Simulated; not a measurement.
In doubt: masses and optical values from hybrid runs of this build are listed as unsure (in some of the runs), which bears on the screening that GW takes from such a start.

Consider WS2 (2H monolayer).

The cell holds 3 atoms: 1 W and 2 S. Cell: a = 3.160 Å, b = 3.160 Å, c = 29.500 Å, α = 90.0°, β = 90.0°, γ = 120.0°. Vacuum lies along c.

```xyz
3
Lattice="3.1596 0.0000 0.0000 -1.5798 2.7363 0.0000 0.0000 0.0000 29.5000" Properties=species:S:1:pos:R:3
W     0.0000    1.8242   14.7500
S     1.5798    0.9121   16.3261
S     1.5798    0.9121   13.1739
```

The structure was relaxed with PBE-D3(BJ). The runs that relaxed it are not among those shown. Spin-orbit coupling is left out unless a run names it. PAW set soft_1, made with PBE.

Gaps computed with an electronic-structure code without a self-energy: HSE06 2.42 eV.

Q: What gap should G0W0 on HSE06 give (9×9×1 mesh, 229 empty bands, screening to 54 eV, default PAW files)?

About 3.00 eV: on its mesh the run moves the gap from 2.42 eV by +0.58 eV. Bands and cutoff are finite, so the gap is not at the basis limit. The miss can reach some tenths of an eV and take either sign; the mesh is an error of its own. The mesh in the plane is coarse for a sheet; gap and any exciton binding can still move on denser ones. The many-body steps are scalar-relativistic: spin-orbit coupling is not in them.

Wall times of the underlying runs (HSE06, WS2, 3 atoms, k-mesh 9×9×1, cutoff 420 eV), all on 1 × NVIDIA H100 80GB HBM3 (shared by up to 6 runs) with 3 threads of AMD EPYC 7R13 (Zen 3), shared host:

| run | empty bands | screening cutoff | frequencies | wall time |
| --- | --- | --- | --- | --- |
| SCF and bands | – | – | – | 39 s |
| G0W0 | 229 | 54 eV | contour deformation | 72 s |

[Paths, hosts, dates, memory and timing lines, banners, echoed tables and standing remarks are left out of the program output.]

[Logs are printed without paths, hosts, clocks, repeated set-up lines and the standing remarks that a program may print on its own settings, such as how far it seeks lower states.]

[Runs of the session that timed out or met a known fault of the program may be left out.]

[Cells called generated may have been cut or substituted from an entry of the Crystallography Open Database or the Materials Project.]

[Hosts, paths, dates, database ids (printed as entryN), source tags and the programs' standing remarks are cut or masked in the printed files.]
